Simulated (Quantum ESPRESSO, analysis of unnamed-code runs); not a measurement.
Computed results, one entry a study. Some values are withheld and marked by numbers in brackets.

## SiC (F-43m):H_C (0), modes by finite differences (Quantum ESPRESSO)

The cell holds 54 atoms: 27 Si, 26 C and 1 H. Cell: a = 9.290 Å, b = 9.290 Å, c = 9.290 Å, α = 60.0°, β = 60.0°, γ = 60.0°. It derives from SiC. Nearest the centre at fractional (0.417, 0.417, 0.417): H28 at 0.40 Å, Si29 at 2.02 Å, Si33 at 2.11 Å, Si27 at 2.40 Å, Si45 at 2.55 Å, C32 at 3.08 Å, C34 at 3.09 Å, C24 at 3.09 Å.

* method: Quantum ESPRESSO plane-wave DFT, PBE, PseudoDojo 0.4.1 SR PBE standard potentials; relaxation of all atoms of a defect supercell at fixed charge in a uniform background (and 2 further levels or steps)
* program: Quantum ESPRESSO 7.5 and analysis of the unnamed code runs 0.2.0
* settings of one run: cutoff 1115.67 eV, 115 bands, potential files C: C.upf, Si: Si.upf, H: H.upf, valence C: 4.0, Si: 4.0, H: 1.0 e, potential kinds C: nc, Si: nc, H: nc
* cost: 25 runs, 53 min in all on 4 MPI ranks of Arm Neoverse V2, shared host (the runs of this entry)
* notes: The program’s warnings: negative rho. Limits: harmonic modes at zero temperature, one cell at the zone centre, and PBE’s own bond lengths, which move frequencies by a few per cent; hydrogen in a bridge or a short hydrogen bond is strongly anharmonic, and modes on the outer displaced atoms depend on the cut.
* atoms displaced: 4
* highest modes: 1232, 795, 619, 549 cm⁻¹
* highest mode lies on: [1]

**Question.** What are the withheld values?

[1] highest mode lies on (Si27HC26 (H_C)): H28, share 0.98. The highest mode lies at 1232 cm⁻¹, with a share of 0.98 on H28.

[Hosts, paths, dates, database ids (printed as entryN), source tags and the programs' standing remarks are cut or masked in the printed files.]
